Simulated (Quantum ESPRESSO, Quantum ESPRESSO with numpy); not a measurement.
# Band extrema and thermoelectric coefficients of GaBAs2 (invented, CuAu-ordered zincblende type), part 2 of 2

Aim: where do the bands of GaBAs2 (invented, CuAu-ordered zincblende type) have their extrema, how heavy are electrons and holes, and what Seebeck coefficient follows?

Quantum ESPRESSO 7.5; DFT PBE, scalar-relativistic, plane waves, SSSP efficiency pseudopotentials.

So far. Step 6 (Bands along a path): The path shows an indirect gap of 0.42 eV (valence top at Γ, conduction bottom at M). The least direct gap is 0.64 eV. Step 7 (Curvature at the band edges): The refined gap is 0.425 eV, within a few meV of the value on the ground-state mesh.

## Step 8: Boltzmann transport at constant relaxation time

The bands are interpolated by star functions and summed on a fine mesh. With rigid bands and one relaxation time τ, the Seebeck coefficient is free of τ and the conductivities scale with it.

This step: DFT PBE, scalar-relativistic, plane waves, SSSP efficiency pseudopotentials (Quantum ESPRESSO with numpy post-processing).

This step gave:

```yaml
hole_density_of_states_mass_at_300_k: 0.745 m_e, all valleys
electron_density_of_states_mass_at_300_k: 0.274 m_e, all valleys; rough where light
gap_used: 0.4246 eV
```

Rigid bands, constant relaxation time; rows that the mesh does not resolve are left out; y agrees with x. Transport, by row, the first 40 of 48 rows:

| T (K) | doping (cm^-3, + holes) | mu - E_VBM (eV) | S x (uV/K) | S z (uV/K) | sigma/tau x (1/(Ω m s)) | sigma/tau z (1/(Ω m s)) | kappa_e/tau x (W/(m K s)) | kappa_e/tau z (W/(m K s)) | S² sigma/tau x (W/(m K² s)) | S² sigma/tau z (W/(m K² s)) | R_H, B along z (cm³/C) | Lorenz number (1e-8 V²/K²) | conductivity mass (m_e) | minority/majority carriers | mean S with tau ~ 1/DOS (uV/K) |
| --- | --- | --- | --- | --- | --- | --- | --- | --- | --- | --- | --- | --- | --- | --- | --- |
| 300 | -1.00e21 | 0.8273 | -59.4 | -52.7 | 7.84e19 | 4.77e19 | 5.65e14 | 3.68e14 | 2.76e11 | 1.33e11 | -0.00362 | 2.44 | 0.413 | 2.00e-16 | -20.8 |
| 300 | -3.00e20 | 0.7112 | -95.8 | -56.1 | 2.35e19 | 2.04e19 | 1.79e14 | 1.57e14 | 2.15e11 | 6.42e10 | -0.0149 | 2.55 | 0.377 | 6.10e-14 | -3.5 |
| 300 | -1.00e20 | 0.6284 | -109.7 | -68.4 | 7.47e18 | 1.00e19 | 6.90e13 | 7.64e13 | 8.99e10 | 4.68e10 | -0.0561 | 2.86 | 0.339 | 4.50e-12 | 12 |
| 300 | -3.00e19 | 0.5371 | -110.3 | -91.6 | 2.22e18 | 3.85e18 | 1.93e13 | 2.77e13 | 2.69e10 | 3.23e10 | -0.208 | 2.67 | 0.306 | 5.10e-10 | -35.4 |
| 300 | -1.00e19 | 0.4733 | -158.6 | -147.2 | 7.60e17 | 1.43e18 | 5.55e12 | 9.03e12 | 1.91e10 | 3.09e10 | -0.629 | 2.28 | 0.287 | 1.80e-8 | -99.1 |
| 300 | -3.00e18 | 0.427 | -244 | -234.8 | 2.33e17 | 4.49e17 | 1.54e12 | 2.61e12 | 1.39e10 | 2.48e10 | -2.09 | 2.08 | 0.277 | 3.60e-7 | -185.5 |
| 300 | -1.00e18 | 0.394 | -333.2 | -324.6 | 7.83e16 | 1.52e17 | 5.02e11 | 8.59e11 | 8.69e9 | 1.60e10 | -6.26 | 2.01 | 0.274 | 3.90e-6 | -274.3 |
| 300 | -1.00e17 | 0.3323 | -528.2 | -520.2 | 7.87e15 | 1.53e16 | 5.35e10 | 8.89e10 | 2.19e9 | 4.14e9 | -62.5 | 2.1 | 0.272 | 4.20e-4 | -469.7 |
| 300 | 1.00e17 | 0.1313 | 657.5 | 624.6 | 8.99e15 | 8.66e15 | 5.54e10 | 5.14e10 | 3.89e9 | 3.38e9 | 61.7 | 2.03 | 0.317 | 4.20e-4 | 601.2 |
| 300 | 1.00e18 | 0.0712 | 459.9 | 428 | 9.03e16 | 8.63e16 | 5.24e11 | 4.52e11 | 1.91e10 | 1.58e10 | 6.14 | 1.87 | 0.317 | 4.10e-6 | 406.3 |
| 300 | 3.00e18 | 0.0414 | 365.4 | 334.3 | 2.74e17 | 2.58e17 | 1.59e12 | 1.37e12 | 3.65e10 | 2.88e10 | 2.01 | 1.89 | 0.315 | 4.40e-7 | 312 |
| 300 | 1.00e19 | 0.0055 | 263 | 234.3 | 9.39e17 | 8.49e17 | 5.57e12 | 4.67e12 | 6.49e10 | 4.66e10 | 0.569 | 1.93 | 0.31 | 3.30e-8 | 210.1 |
| 300 | 3.00e19 | -0.0362 | 175 | 151.2 | 2.98e18 | 2.46e18 | 1.82e13 | 1.46e13 | 9.14e10 | 5.62e10 | 0.161 | 2.02 | 0.301 | 2.20e-9 | 124 |
| 300 | 1.00e20 | -0.1073 | 93 | 83.1 | 1.06e19 | 7.37e18 | 6.81e13 | 4.88e13 | 9.12e10 | 5.09e10 | 0.0362 | 2.17 | 0.297 | 4.20e-11 | 55.2 |
| 300 | 3.00e20 | -0.2197 | 45.4 | 46.3 | 2.90e19 | 1.89e19 | 2.02e14 | 1.34e14 | 5.97e10 | 4.05e10 | 0.00969 | 2.34 | 0.33 | 1.80e-13 | 17.5 |
| 300 | 1.00e21 | -0.4225 | 25.4 | 31 | 7.09e19 | 5.20e19 | 5.21e14 | 3.79e14 | 4.59e10 | 5.01e10 | 0.00249 | 2.44 | 0.436 | 2.10e-17 | 5.5 |
| 600 | -1.00e21 | 0.81 | -112.1 | -99.8 | 7.70e19 | 4.84e19 | 1.06e15 | 7.43e14 | 9.68e11 | 4.83e11 | -0.0036 | 2.36 | 0.418 | 6.80e-9 | -34 |
| 600 | -3.00e20 | 0.6811 | -168.9 | -122 | 2.33e19 | 1.90e19 | 3.64e14 | 3.14e14 | 6.64e11 | 2.84e11 | -0.0141 | 2.65 | 0.387 | 2.70e-7 | -11.7 |
| 600 | -1.00e20 | 0.5858 | -213.2 | -147.6 | 7.62e18 | 8.42e18 | 1.49e14 | 1.41e14 | 3.46e11 | 1.83e11 | -0.0493 | 3.1 | 0.357 | 5.20e-6 | -28.2 |
| 600 | -3.00e19 | 0.4927 | -260.6 | -196.1 | 2.26e18 | 3.12e18 | 5.17e13 | 5.07e13 | 1.54e11 | 1.20e11 | -0.182 | 3.36 | 0.332 | 1.00e-4 | -94.2 |
| 600 | -1.00e19 | 0.4205 | -324 | -265.7 | 7.59e17 | 1.14e18 | 1.87e13 | 1.83e13 | 7.96e10 | 8.07e10 | -0.565 | 3.5 | 0.318 | 0.0013 | -173.9 |
| 600 | -3.00e18 | 0.3523 | -391.9 | -348.2 | 2.36e17 | 3.64e17 | 9.49e12 | 8.24e12 | 3.62e10 | 4.41e10 | -1.78 | 5.43 | 0.308 | 0.016 | -265.4 |
| 600 | -1.00e18 | 0.2991 | -337.9 | -363.1 | 9.91e16 | 1.46e17 | 1.21e13 | 9.42e12 | 1.13e10 | 1.92e10 | -3.28 | 16.4 | - | 0.12 | -316.6 |
| 600 | -1.00e17 | 0.2498 | 29.8 | -147.4 | 6.74e16 | 7.93e16 | 1.60e13 | 1.46e13 | 59800000 | 1.72e9 | -0.104 | 36.3 | - | 0.77 | -230.9 |
| 600 | 1.00e17 | 0.2365 | 159.5 | -32 | 6.97e16 | 7.49e16 | 1.55e13 | 1.54e13 | 1.77e9 | 77000000 | 1.45 | 36 | - | 0.77 | -157.6 |
| 600 | 1.00e18 | 0.1876 | 430.7 | 333.2 | 1.22e17 | 1.02e17 | 9.66e12 | 1.17e13 | 2.26e10 | 1.14e10 | 2.88 | 14.9 | - | 0.12 | 201.7 |
| 600 | 3.00e18 | 0.1356 | 431.9 | 398.8 | 3.05e17 | 2.38e17 | 6.60e12 | 7.13e12 | 5.68e10 | 3.78e10 | 1.35 | 4 | 0.304 | 0.016 | 338 |
| 600 | 1.00e19 | 0.071 | 343.8 | 323.9 | 9.94e17 | 7.56e17 | 1.18e13 | 9.85e12 | 1.17e11 | 7.94e10 | 0.416 | 2.03 | 0.308 | 0.0014 | 280.6 |
| 600 | 3.00e19 | 0.0057 | 252.9 | 237.1 | 3.00e18 | 2.21e18 | 3.35e13 | 2.60e13 | 1.92e11 | 1.24e11 | 0.132 | 1.89 | 0.309 | 1.30e-4 | 194.2 |
| 600 | 1.00e20 | -0.0843 | 158.7 | 150.9 | 1.00e19 | 6.91e18 | 1.16e14 | 8.61e13 | 2.52e11 | 1.57e11 | 0.0347 | 1.97 | 0.314 | 7.00e-6 | 105.4 |
| 600 | 3.00e20 | -0.2053 | 90.3 | 93.2 | 2.76e19 | 1.83e19 | 3.54e14 | 2.52e14 | 2.24e11 | 1.59e11 | 0.00999 | 2.18 | 0.345 | 2.20e-7 | 42.4 |
| 600 | 1.00e21 | -0.4126 | 52.7 | 60 | 7.03e19 | 5.15e19 | 1.03e15 | 7.41e14 | 1.95e11 | 1.85e11 | 0.00242 | 2.44 | 0.44 | 1.20e-9 | 11.3 |
| 900 | -1.00e21 | 0.7828 | -153 | -138.9 | 7.51e19 | 4.80e19 | 1.46e15 | 1.05e15 | 1.76e12 | 9.27e11 | -0.00352 | 2.22 | 0.426 | 3.40e-6 | -46.9 |
| 900 | -3.00e20 | 0.6359 | -225.3 | -181.6 | 2.29e19 | 1.76e19 | 5.10e14 | 4.38e14 | 1.16e12 | 5.80e11 | -0.0133 | 2.56 | 0.4 | 7.60e-5 | -43.4 |
| 900 | -1.00e20 | 0.5243 | -291.8 | -227.5 | 7.62e18 | 7.04e18 | 2.09e14 | 1.91e14 | 6.49e11 | 3.64e11 | -0.0436 | 3.03 | 0.38 | 9.50e-4 | -83.8 |
| 900 | -3.00e19 | 0.4163 | -357.5 | -288.9 | 2.34e18 | 2.44e18 | 1.04e14 | 8.66e13 | 2.99e11 | 2.04e11 | -0.146 | 4.61 | 0.36 | 0.013 | -155.8 |
| 900 | -1.00e19 | 0.3324 | -334.2 | -300.6 | 9.52e17 | 1.00e18 | 1.20e14 | 8.39e13 | 1.06e11 | 9.08e10 | -0.295 | 12.4 | - | 0.1 | -197 |
| 900 | -3.00e18 | 0.2741 | -142.6 | -183.4 | 6.35e17 | 6.19e17 | 1.56e14 | 1.11e14 | 1.29e10 | 2.08e10 | -0.171 | 24.9 | - | 0.44 | -148.6 |
| 900 | -1.00e18 | 0.2529 | -31.2 | -97.1 | 6.09e17 | 5.64e17 | 1.60e14 | 1.19e14 | 5.92e8 | 5.32e9 | -0.0267 | 27.4 | - | 0.76 | -98 |
| 900 | -1.00e17 | 0.2431 | 22.4 | -51.2 | 6.12e17 | 5.52e17 | 1.59e14 | 1.21e14 | 3.08e8 | 1.44e9 | 0.0459 | 27.5 | - | 0.97 | -68.3 |

Mean of the diagonal. The Seebeck coefficient by p-type doping:

| p-type doping (cm^-3) | 300 K (μV/K) | 600 K (μV/K) | 900 K (μV/K) |
| --- | --- | --- | --- |
| 1.0e17 | 647 | 95.7 | 9.3 |
| 1.0e18 | 449 | 398 | 59.5 |
| 3.0e18 | 355 | 421 | 157 |
| 1.0e19 | 253 | 337 | 298 |
| 3.0e19 | 167 | 248 | 290 |
| 1.0e20 | 89.7 | 156 | 206 |
| 3.0e20 | 45.7 | 91.2 | 133 |
| 1.0e21 | 27.3 | 55.1 | 84 |

The density of states has structure finer than the step of the table below, so its rows give means over 0.1 eV, whole bins alone (the curve runs from -1.5 to 1.92 eV). Peaks (eV: height): -1.06: 1.55, -0.86: 1.58, 1.88: 2.60.

Table of density of states by energy, zero at the valence-band maximum; means over each step:

| energy (eV) | density of states (states/eV/cell) |
| --- | --- |
| -1.4 | 1.31 |
| -1.3 | 1.42 |
| -1.2 | 1.39 |
| -1.1 | 1.38 |
| -1.0 | 1.33 |
| -0.9 | 1.42 |
| -0.8 | 1.26 |
| -0.7 | 0.737 |
| -0.6 | 0.566 |
| -0.5 | 0.434 |
| -0.4 | 0.333 |
| -0.3 | 0.230 |
| -0.2 | 0.154 |
| -0.1 | 0.0909 |
| 0.0 | 0.0235 |
| 0.1 | 0 |
| 0.2 | 0 |
| 0.3 | 0 |
| 0.4 | 0.00205 |
| 0.5 | 0.0212 |
| 0.6 | 0.0573 |
| 0.7 | 0.241 |
| 0.8 | 0.530 |
| 0.9 | 0.894 |
| 1.0 | 1.22 |
| 1.1 | 1.31 |
| 1.2 | 1.41 |
| 1.3 | 1.54 |
| 1.4 | 1.71 |
| 1.5 | 1.79 |
| 1.6 | 1.91 |
| 1.7 | 2.01 |
| 1.8 | 2.22 |

The hot, lightly doped rows show conduction by both carriers. Its onset is set by the gap, which a semilocal level does not get right.

Settings: bands on 16×16×12 points, 1975 star functions (5 a point), sums on 96×96×63; no shift of the gap.

The thermal density-of-states mass of electrons, 0.27 mₑ, agrees with 0.26 mₑ from the curvature and the valley count.

## Step 9: Results

| Item | Value |
| --- | --- |
| gap | 0.425 eV, indirect |
| valence-band maximum | Γ |
| conduction-band minimum | M |
| electron masses (mₑ) | 0.161, 0.331, 0.331 |
| hole masses along [100], from the top branch down (mₑ) | 2.41, 0.0595 |
| hole masses along [001], from the top branch down (mₑ) | 0.302, 0.302 |
| Seebeck coefficient at 300 K, n-type 1e19 cm⁻³ (x, y, z) | -159, -159, -147 µV/K |
| Seebeck coefficient at 300 K, p-type 1e19 cm⁻³ (x, y, z) | 263, 263, 234 µV/K |

GaBAs2 (invented, CuAu-ordered zincblende type) has an indirect gap of 0.42 eV at this level, from Γ to M, with conductivity masses of 0.24 mₑ (from the curvature) for electrons and 0.32 mₑ (thermal average) for holes. The conduction valley is anisotropic: its heaviest mass is 2.1 times its lightest. A second conduction valley lies only 0.164 eV higher and fills at high doping or temperature. The valence top is 2-fold degenerate, so holes have several branches whose masses depend on direction. At 1e20 cm⁻³ and 300 K the power factor over τ is about equal for electrons and holes. At low doping and high temperature, carriers excited across this gap cut the Seebeck coefficient and raise the Lorenz number. Between 1e17 and 1e18 cm⁻³ the Seebeck coefficient of holes falls by 197 µV/K, the (k/e) ln 10 = 198 µV/K a decade of a non-degenerate gas. The order of the valleys is fragile: by their volume potentials in PBE the R valley drops below the M valley at a volume change of about +4.1 %. Semilocal functionals usually give gaps that are too small, and light masses that are too light along with them. Spin–orbit coupling is left out, which can shift and split bands of the heavier elements. The structure was built on a prototype and is not known to exist; its stability against other structures was not tested.

Wall times in the study that this comes from, which may hold more runs than are used here (Quantum ESPRESSO's pw.x, PBE, GaBAs2, 4 atoms, cutoff 60 Ry), all on 4 MPI ranks of Arm Neoverse V1, shared host:

| run | k-mesh | dense mesh | runs | wall time |
| --- | --- | --- | --- | --- |
| SCF | 6×6×4 | – | 1 | 23 s |
| cell relaxation | 6×6×6 | – | 1 | 5.5 min |
| SCF | 6×6×6 | – | 1 | 33 s |
| states at fixed density | 16×16×12 | 16×16×12 | 1 | 5.8 min |
| bands at fixed density | – | – | 2 | 75 s to 3.4 min each |

Each time is that of one step. Some steps read the files of earlier runs, which need not all be listed here.

[Launcher and loader lines and one remark on files are left out of these logs.]

[Logs are printed without paths, hosts, clocks, repeated set-up lines and the standing remarks that a program may print on its own settings, such as how far it seeks lower states.]

[Hosts, paths, dates, database ids (printed as entryN), source tags and the programs' standing remarks are cut or masked in the printed files.]
